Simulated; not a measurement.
# Sensitivity of the G0W0 gap of P (puckered monolayer)

Aim: change settings of a G0W0 run on P (puckered monolayer) and see what moves.

Method: G0W0 on PBEsol, plane waves, PAW.

In doubt: GW ran without a cut-off Coulomb interaction for the vacuum (step 4), so the values of those runs are not to be relied on.

**1. The starting structure**

The cell holds 4 atoms: 4 P. Cell: a = 4.444 Å, b = 3.283 Å, c = 27.400 Å, α = 90.0°, β = 90.0°, γ = 90.0°. Vacuum lies along c.

The structure was relaxed with PBEsol. The runs that relaxed it are not among those shown. The default PAW set here is soft_2. Its files were made with PBE. The Coulomb interaction is cut off across the vacuum.

**2. The base run: 4×4×1 mesh, 486 empty bands, screening to 66 eV**

G0W0 replaces the xc potential by the self-energy, built once from these orbitals. Only a window of levels is corrected, while the sums run over the empty bands that the input names.

The input, input.yaml:

```yaml
crystal:
  lattice:
    - [4.44437393, 0.0, 0.0]
    - [0.0, 3.2826980345, 0.0]
    - [0.0, 0.0, 27.4]
  atoms:
    - { symbol: P, position: [0.0828742293, 0.0, 0.538556083] }
    - { symbol: P, position: [0.4171257707, 0.5, 0.538556083] }
    - { symbol: P, position: [0.5828742293, 0.5, 0.461443917] }
    - { symbol: P, position: [0.9171257707, 0.0, 0.461443917] }
  periodic: [true, true, false]
kpoints:
  mp_grid: { grid: [4, 4, 1] }
hamiltonian:
  xc: pbesol
scf:
  occupations: { method: fixed }
gw:
  n_empty_bands: 486
  ecut_chi: 66.0
  qp_bands: [v2, c2]
  qp_kpoints: band_edges
  screening: { model: contour_deformation }
```

Launch:

```console
$ dft run input.yaml --threads 2 --pin off --max-ram 92160MiB --backend cuda --events-out ev --progress --plain --runs-dir out --devices 1 --max-vram 13GiB  # rebuilt from the run's record
```

Numbers of over 12 decimals in the logs are rounded to 6 here.

The log of the run:

```text
GPUs: using 1 of 1 available (devices: 1).
Engine: dft, x86_64-unknown-linux-gnu
Pseudopotentials: kind: paw
Pseudopotential: P, paw, valence charge 5, recommended cutoff 420 eV (normal), P.paw
Functional definition: PBEsol
  exchange = pbesol_x
  correlation = pbesol_c
device memory: the entry about to start is reckoned to put 1.2 GiB on a device that reports 59.9 GiB free (of which the cap on the GPU budget leaves the run 13.0 GiB)
GPU FFT provider: cuFFT
GPU libraries: cuBLAS 13.8.2, cuFFT 12.4.0, cuSOLVER 12.3.4
Crystal: 4 atoms, lattice volume = 399.753 Å³
Basis set: ecut = 420 eV, 7855 PW (Γ)
Bands: 14, of which v1, the nominal top of the filled ones, is band 10 counted from 1 (9 counted from 0)
Symmetry: 8 space group operations
Space group: Pmna (ITA 53), of the structure as read, at distance tolerance 7.4e-5 Å
k-points: 9 of 16
Non-local potential: P, projectors of the file, l = 0: 2, l = 1: 2, l = 2: 2
PAW form: soft (Blöchl's): semilocal exchange-correlation on the pseudo side does not see the compensation charge
PAW frozen core: P, regenerated for the run's functional, and the local potential with it (the file was generated under x = pbe(κ = 0.804, μ = 0.219515), c = pbe(β = 0.066725))
PAW one-centre angular grid: P, 110 points (default); XC on 64 Gauss nodes
Initial density: superposition of atomic densities (neutral atoms: chi_scale 0, normalization atom), corrected by the library's trained network
Initial wavefunctions: pseudopotential atomic-orbital guess
GPU buffer pool allocated for 138240 grid points (all kernels)
GPU transforms: local potential and band sums: pruned to the plane-wave sphere, on 30×24×192
Functional: x = pbesol(κ = 0.804, μ = 0.123457), c = pbesol(β = 0.046)
SCF iter   1: F=—  HF=-2959.840883 eV  |F-HF|=—  |Δ(HF+E_count)|=         —  Δρ=1.35e-3  dr2=9.74e-3  ethr=1.77e-3  ⟨swp⟩=7.4  Hψ=947  notcnv=0  defer=17
preconditioner: auto → Resta (q_TF=auto, 1.656 Å⁻¹)  ε∞=1.9  [insulator: Δε(μ)=0.696 eV  Ē_g=8.812 eV  n_scr=28 (ndim 8)  ℏωp=8.3 eV  f_vac=0.757  ε∞_Penn≈1.9  vacuum switching on, ρ_ref=5.6e-3 e/Å³]
SCF iter   2: F=—  HF=-2959.839849 eV  |F-HF|=—  |Δ(HF+E_count)|=   1.03e-3  Δρ=5.88e-4  dr2=1.37e-3  ethr=4.87e-5  ⟨swp⟩=3.7  Hψ=403  notcnv=0  defer=18
SCF iter   3: F=—  HF=-2959.840024 eV  |F-HF|=—  |Δ(HF+E_count)|=   1.76e-4  Δρ=1.23e-4  dr2=5.06e-5  ethr=6.83e-6  ⟨swp⟩=2.9  Hψ=276  notcnv=0  defer=18
SCF iter   4: F=—  HF=-2959.840071 eV  |F-HF|=—  |Δ(HF+E_count)|=   4.66e-5  Δρ=2.79e-5  dr2=5.49e-6  ethr=2.53e-7  ⟨swp⟩=3.0  Hψ=263  notcnv=0  defer=18
SCF iter   5: F=—  HF=-2959.840073 eV  |F-HF|=—  |Δ(HF+E_count)|=   2.11e-6  Δρ=9.34e-6  dr2=4.41e-7  ethr=2.75e-8  ⟨swp⟩=3.2  Hψ=287  notcnv=0  defer=18
[...]
--- Per-component energies (eV) ---
  E_band       = -223.570500
  E_kinetic    = 280.448060
  E_local      = -13821.263184  (includes V_loc(G=0)·N_el)
  E_nonlocal   = 136.525981
  E_hartree    = 6726.325535
  E_xc         = -242.976218
  E_vxc        = -241.324997  (∫ρ·V_xc dr)
  E_paw        = -2216.511876  (= ΣΔE_a)
  E_vpaw       = -30.613909  (= ΣTr[D̂ρ^β])
  E_aug_tail   = 0.000012  (compensation charges beyond the density's cutoff)
  E_ewald      = 6177.427232
  E_core_change = 0.184384  (= ΣΔE_core)
  E_smearing   = -0.000000  (= −TS)
  E_closure    = -0.000000  (closes the sum)
  Σ components = -2959.840073   (vs F -2959.840073, Δ=0.00e0)
--- Band table (eV; the first three rows and the last of 9) ---
  k-point 0: bands = [... 6 lower, -8.4095, -6.8451, -6.6883, -4.9398, -4.2341, -3.4579, -2.2534, -1.4928]
  k-point 1: bands = [... 6 lower, -9.0733, -7.9396, -6.6477, -5.3933, -3.7816, -3.5203, -1.7397, -1.3479]
  k-point 2: bands = [... 6 lower, -7.6967, -7.6967, -6.9976, -6.9976, -3.7414, -3.7414, -3.0641, -3.0641]
  k-point 8: bands = [... 6 lower, -9.8364, -9.8364, -6.2275, -6.2275, -2.5890, -2.5890, -0.7612, -0.7612]
--- G₀W₀: contour deformation, 7 samples at zero and on the imaginary axis and 1 off it, 16 q-points, 486 empty bands' worth ---
  eigenvalues of the whole cell's RPA ε∞ on this k-mesh (on a slab, of 1 + 4πα/V) = 1.1588, 3.6045, 9.1869; static W/v taken at q = 0 is 0.409122
  gw.qp_kpoints: band_edges: 5 of 9 stored k-points solved, in 1 pass; an edge of the gap read off the rows below is read off those points alone
    valence top: of the k-points left out ik 3 came nearest to being solved in a further pass, in band 10 (counted from 1, as in the quasiparticle table): it holds the edge there only if its correction is more favourable than any solved in that band by at least 0.571 eV; those differ by 0.098 eV
    conduction bottom: of the k-points left out ik 5 came nearest to being solved in a further pass, in band 11 (counted from 1, as in the quasiparticle table): it holds the edge there only if its correction is more favourable than any solved in that band by at least 0.977 eV; those differ by 0.142 eV
    ik  band        ε_KS         Σx   Σc(E_QP)       V_xc       Z   E_QP_lin       E_QP  E_QP is
     0     9     -6.6883   -17.1955     1.9264   -15.0570  0.6532    -6.9071    -6.9004  root
     0    10     -4.9398   -15.1108     1.1955   -13.6794  0.6573    -5.1842    -5.1756  root
     0    11     -4.2341    -7.6667    -3.3530   -11.3717  0.6703    -3.8591    -3.8821  root
     0    12     -3.4579    -7.7809    -4.2601   -12.5180  0.6631    -2.9255    -2.9809  root
     1     9     -6.6477   -15.2683     2.0270   -12.9146  0.6407    -6.9933    -6.9745  root
     1    10     -5.3933   -15.6413     1.4333   -13.9673  0.6521    -5.6428    -5.6339  root
     1    11     -3.7816    -8.1157    -3.8314   -12.3847  0.6660    -3.3017    -3.3440  root
     1    12     -3.5203    -7.6047    -3.6656   -11.6537  0.6657    -3.1080    -3.1370  root
[...]
8     9     -6.2275   -15.4766     1.9296   -13.2332  0.6425    -6.5588    -6.5413  root
     8    10     -6.2275   -15.4766     1.9296   -13.2332  0.6425    -6.5588    -6.5413  root
     8    11     -2.5890    -7.3930    -4.0752   -11.8954  0.6585    -2.1228    -2.1617  root
     8    12     -2.5890    -7.3930    -4.0752   -11.8954  0.6585    -2.1228    -2.1617  root
[key lines of the parts left out:]
SCF converged after 6 iterations
Free energy (F): -2959.840073 eV
Fermi energy:    -4.939781 eV
```

Elapsed: 12 s, on 1 × NVIDIA H100 80GB HBM3 (shared by 6 runs) with 2 threads of AMD EPYC 7R13 (Zen 3), shared host; peak memory 2 GiB; 15 s of CPU time.

The column dr2 measures how far the density is from self-consistency, as an energy; F and HF (Harris–Foulkes) agree once it is small.

Numbers from this step:

* bands summed: 496
* plane waves in the screening matrix: 485
* q-points in the mesh: 16
* G0W0 gap on the mesh: 1.294 eV
* k of the valence top: 0, 0, 0
* k of the conduction bottom: 0, 0, 0
* starting gap on the mesh: 0.7056 eV
* Z at the valence top: 0.6573
* Z at the conduction bottom: 0.6703
* least direct G0W0 gap on the computed points: 1.294 eV

The gap on the mesh goes from 0.71 eV to 1.29 eV, a correction of +0.59 eV. Between the two edge states, bare exchange in place of the xc potential would open the gap by 5.14 eV, and correlation takes back 4.55 eV.

**3. Variant: taller cell**

The cell differs from the one that the last finished run ended in (c 27.400 → 39.400 Å).

The input, input.yaml:

```yaml
crystal:
  lattice:
    - [4.44437393, 0.0, 0.0]
    - [0.0, 3.2826980345, 0.0]
    - [0.0, 0.0, 39.4]
  atoms:
    - { symbol: P, position: [0.0828742293, 0.0, 0.5268131136] }
    - { symbol: P, position: [0.4171257707, 0.5, 0.5268131136] }
    - { symbol: P, position: [0.5828742293, 0.5, 0.4731868864] }
    - { symbol: P, position: [0.9171257707, 0.0, 0.4731868864] }
  periodic: [true, true, false]
kpoints:
  mp_grid: { grid: [4, 4, 1] }
hamiltonian:
  xc: pbesol
scf:
  occupations: { method: fixed }
gw:
  n_empty_bands: 699
  ecut_chi: 66.0
  qp_bands: [v2, c2]
  qp_kpoints: band_edges
  screening: { model: contour_deformation }
```

The log of the run:

```text
GPUs: using 1 of 1 available (devices: 1).
[...]
GPU FFT provider: cuFFT
GPU libraries: cuBLAS 13.8.2, cuFFT 12.4.0, cuSOLVER 12.3.4
Crystal: 4 atoms, lattice volume = 574.828 Å³
Basis set: ecut = 420 eV, 11335 PW (Γ)
Bands: 14, of which v1, the nominal top of the filled ones, is band 10 counted from 1 (9 counted from 0)
[... 1 set-up line as in the run before ...]
[...]
k-points: 9 of 16
[...]
GPU buffer pool allocated for 194400 grid points (all kernels)
[...]
SCF iter   1: F=—  HF=-2959.840744 eV  |F-HF|=—  |Δ(HF+E_count)|=         —  Δρ=1.12e-3  dr2=9.66e-3  ethr=1.77e-3  ⟨swp⟩=7.7  Hψ=966  notcnv=0  defer=17
[...]
SCF iter   6: F=-2959.840053 eV  HF=-2959.840053 eV  |F-HF|=2.17e-8  |Δ(HF+E_count)|=   2.28e-7  Δρ=2.18e-6  dr2=2.95e-8  ethr=5.00e-10  ⟨swp⟩=11.4  Hψ=758  notcnv=0
SCF 1 converged in 6 iterations: F = -2959.840053 eV  dr2 = 2.95e-8
[...]
NSCF: frozen V_eff on 9 k-points, pencils in batches of 32, up to order 56
[...]
NSCF: frozen V_eff on 9 k-points
G₀W₀ screening: q 1/9
[... further progress lines ...]
SCF converged after 6 iterations
Free energy (F): -2959.840053 eV
[...]
Internal energy: -2959.840053 eV  (E = F + TS)
E sigma→0 (E₀):  -2959.840053 eV
Fermi energy:    -4.939793 eV
[...]
--- Band table (eV; the first three rows and the last of 9) ---
  k-point 0: bands = [... 6 lower, -8.4095, -6.8451, -6.6883, -4.9398, -4.2342, -3.4579, -2.2534, -1.4928]
  k-point 1: bands = [... 6 lower, -9.0733, -7.9396, -6.6477, -5.3933, -3.7816, -3.5203, -1.7397, -1.3479]
  k-point 2: bands = [... 6 lower, -7.6967, -7.6967, -6.9976, -6.9976, -3.7414, -3.7414, -3.0641, -3.0641]
  k-point 8: bands = [... 6 lower, -9.8364, -9.8364, -6.2275, -6.2275, -2.5890, -2.5890, -0.7612, -0.7612]
[...]
bands read: the sum over 709 bands ends inside a degenerate multiplet in 5 slots, whose members it reads at an even weight; the widest, k=2: bands 709 to 710 (counted from 1) at 1/2 each
[...]
0     9     -6.6883   -17.1955     1.9248   -15.0570  0.6532    -6.9088    -6.9019  root
     0    10     -4.9398   -15.1108     1.1942   -13.6794  0.6573    -5.1857    -5.1770  root
     0    11     -4.2342    -7.6667    -3.3540   -11.3717  0.6702    -3.8602    -3.8831  root
     0    12     -3.4579    -7.7809    -4.2616   -12.5180  0.6631    -2.9275    -2.9824  root
     1     9     -6.6477   -15.2683     2.0259   -12.9146  0.6406    -6.9946    -6.9756  root
     1    10     -5.3933   -15.6413     1.4321   -13.9673  0.6520    -5.6441    -5.6352  root
     1    11     -3.7816    -8.1157    -3.8330   -12.3847  0.6659    -3.3038    -3.3457  root
     1    12     -3.5203    -7.6047    -3.6667   -11.6537  0.6656    -3.1093    -3.1381  root
[...]
8     9     -6.2275   -15.4766     1.9286   -13.2332  0.6424    -6.5601    -6.5424  root
     8    10     -6.2275   -15.4766     1.9286   -13.2332  0.6424    -6.5601    -6.5424  root
     8    11     -2.5890    -7.3929    -4.0766   -11.8954  0.6586    -2.1246    -2.1632  root
     8    12     -2.5890    -7.3929    -4.0766   -11.8954  0.6586    -2.1246    -2.1632  root
```

Elapsed: 48 s, on 1 × NVIDIA H100 80GB HBM3 (shared by 6 runs) with 2 threads; peak memory 3.1 GiB; 76 s of CPU time.

The G0W0 gap on the mesh is 1.294 eV.

Against the base:

```csv
setting,base,variant
empty bands,486,699
cell height (Å),27.4,39.4
```

```csv
quantity,variant,base
starting gap on the mesh,0.706,0.706
G0W0 gap on the mesh,1.294,1.294
least direct G0W0 gap on the computed points,1.294,1.294
Z at the valence top,0.657,0.657
Z at the conduction bottom,0.670,0.670
```

**4. Variant: repeated sheets, Coulomb interaction not cut**

The cell differs from the one that the last finished run ended in (c 39.400 → 26.100 Å).

The input, input.yaml:

```yaml
crystal:
  lattice:
    - [4.44437393, 0.0, 0.0]
    - [0.0, 3.2826980345, 0.0]
    - [0.0, 0.0, 26.1]
  atoms:
    - { symbol: P, position: [0.0828742293, 0.0, 0.540476501] }
    - { symbol: P, position: [0.4171257707, 0.5, 0.540476501] }
    - { symbol: P, position: [0.5828742293, 0.5, 0.459523499] }
    - { symbol: P, position: [0.9171257707, 0.0, 0.459523499] }
  periodic: [true, true, true]
kpoints:
  mp_grid: { grid: [4, 4, 1] }
hamiltonian:
  xc: pbesol
scf:
  occupations: { method: fixed }
gw:
  n_empty_bands: 463
  ecut_chi: 66.0
  qp_bands: [v2, c2]
  qp_kpoints: band_edges
  screening: { model: contour_deformation }
```

The log of the run:

```text
GPUs: using 1 of 1 available (devices: 1).
[...]
GPU FFT provider: cuFFT
GPU libraries: cuBLAS 13.8.2, cuFFT 12.4.0, cuSOLVER 12.3.4
Crystal: 4 atoms, lattice volume = 380.787 Å³
Basis set: ecut = 420 eV, 7495 PW (Γ)
Bands: 14, of which v1, the nominal top of the filled ones, is band 10 counted from 1 (9 counted from 0)
[... 1 set-up line as in the run before ...]
[...]
k-points: 9 of 16
[...]
GPU buffer pool allocated for 129600 grid points (all kernels)
[...]
SCF iter   1: F=—  HF=-2959.840109 eV  |F-HF|=—  |Δ(HF+E_count)|=         —  Δρ=1.38e-3  dr2=9.62e-3  ethr=1.77e-3  ⟨swp⟩=6.4  Hψ=863  notcnv=0  defer=16
[...]
SCF iter   6: F=-2959.840050 eV  HF=-2959.840050 eV  |F-HF|=1.74e-8  |Δ(HF+E_count)|=   1.37e-8  Δρ=1.57e-6  dr2=8.53e-9  ethr=5.00e-10  ⟨swp⟩=7.2  Hψ=790  notcnv=0
SCF 1 converged in 6 iterations: F = -2959.840050 eV  dr2 = 8.53e-9
[...]
G₀W₀ screening: q 1/9
[... further progress lines ...]
SCF converged after 6 iterations
Free energy (F): -2959.840050 eV
[...]
Internal energy: -2959.840050 eV  (E = F + TS)
E sigma→0 (E₀):  -2959.840050 eV
Fermi energy:    -2.537075 eV
[...]
--- Band table (eV; the first three rows and the last of 9) ---
  k-point 0: bands = [... 6 lower, -6.0068, -4.4424, -4.2856, -2.5371, -1.8315, -1.0552, 0.1493, 0.9099]
  k-point 1: bands = [... 6 lower, -6.6706, -5.5369, -4.2450, -2.9905, -1.3789, -1.1176, 0.6629, 1.0548]
  k-point 2: bands = [... 6 lower, -5.2940, -5.2940, -4.5949, -4.5949, -1.3387, -1.3387, -0.6615, -0.6615]
  k-point 8: bands = [... 6 lower, -7.4337, -7.4337, -3.8248, -3.8248, -0.1863, -0.1863, 1.6415, 1.6415]
[...]
0     9     -4.2856   -17.2100     1.9669   -15.0570  0.6572    -4.4763    -4.4716  root
     0    10     -2.5371   -15.1447     1.2442   -13.6794  0.6613    -2.7650    -2.7583  root
     0    11     -1.8315    -7.6288    -3.3907   -11.3717  0.6743    -1.4582    -1.4793  root
     0    12     -1.0552    -7.7781    -4.2740   -12.5180  0.6672    -0.5421    -0.5893  root
     1     9     -4.2450   -15.2979     2.0703   -12.9146  0.6445    -4.5737    -4.5580  root
     1    10     -2.9905   -15.6786     1.4832   -13.9673  0.6560    -3.2259    -3.2187  root
     1    11     -1.3789    -8.1111    -3.8486   -12.3847  0.6701    -0.9184    -0.9540  root
     1    12     -1.1176    -7.5675    -3.7022   -11.6536  0.6696    -0.7070    -0.7337  root
[...]
8     9     -3.8248   -15.5129     1.9767   -13.2332  0.6462    -4.1426    -4.1278  root
     8    10     -3.8248   -15.5129     1.9767   -13.2332  0.6462    -4.1426    -4.1278  root
     8    11     -0.1863    -7.3653    -4.1047   -11.8954  0.6626     0.2743     0.2391  root
     8    12     -0.1863    -7.3653    -4.1047   -11.8954  0.6626     0.2743     0.2391  root
```

Wall time 27 s (1 × NVIDIA H100 80GB HBM3 (shared by 6 runs) with 2 threads); peak memory 2 GiB; 37 s of CPU time.

Against the base:

```csv
setting,base,variant
empty bands,486,463
cell height (Å),27.4,26.1
Coulomb cut-off,across the vacuum,none
```

```csv
quantity,variant,base
starting gap on the mesh,0.706,0.706
G0W0 gap on the mesh,1.279,1.294
least direct G0W0 gap on the computed points,1.279,1.294
Z at the valence top,0.661,0.657
Z at the conduction bottom,0.674,0.670
```

**5. Outcome**

```
base                                         : 1.29 eV, 12 s
taller cell                                  : 1.29 eV, 48 s
repeated sheets, Coulomb interaction not cut : 1.28 eV, 27 s
```

What this shows: Taller cell: the gap moves by +0.0004 eV and the time by a factor of 3.9. The variant differs from the base in empty bands and cell height together, so the change can't be laid to one of them. Repeated sheets, Coulomb interaction not cut: the gap moves by −0.01 eV and the time by a factor of 2.2; such settings are too crude to quote. The variant differs from the base in empty bands, cell height and Coulomb cut-off together, so the change can't be laid to one of them. All runs here use a coarse mesh and modest cutoffs; they test settings and are not final values. The mesh in the plane is coarse for a sheet; gap and any exciton binding can still move on denser ones.

[Paths, hosts, dates, memory and timing lines, banners, echoed tables and standing remarks are left out of the program output.]

[Logs are printed without paths, hosts, clocks, repeated set-up lines and the standing remarks that a program may print on its own settings, such as how far it seeks lower states.]

[Runs of the session that timed out or met a known fault of the program may be left out.]

[Cells called generated may have been cut or substituted from an entry of the Crystallography Open Database or the Materials Project.]

[Hosts, paths, dates, database ids (printed as entryN), source tags and the programs' standing remarks are cut or masked in the printed files.]
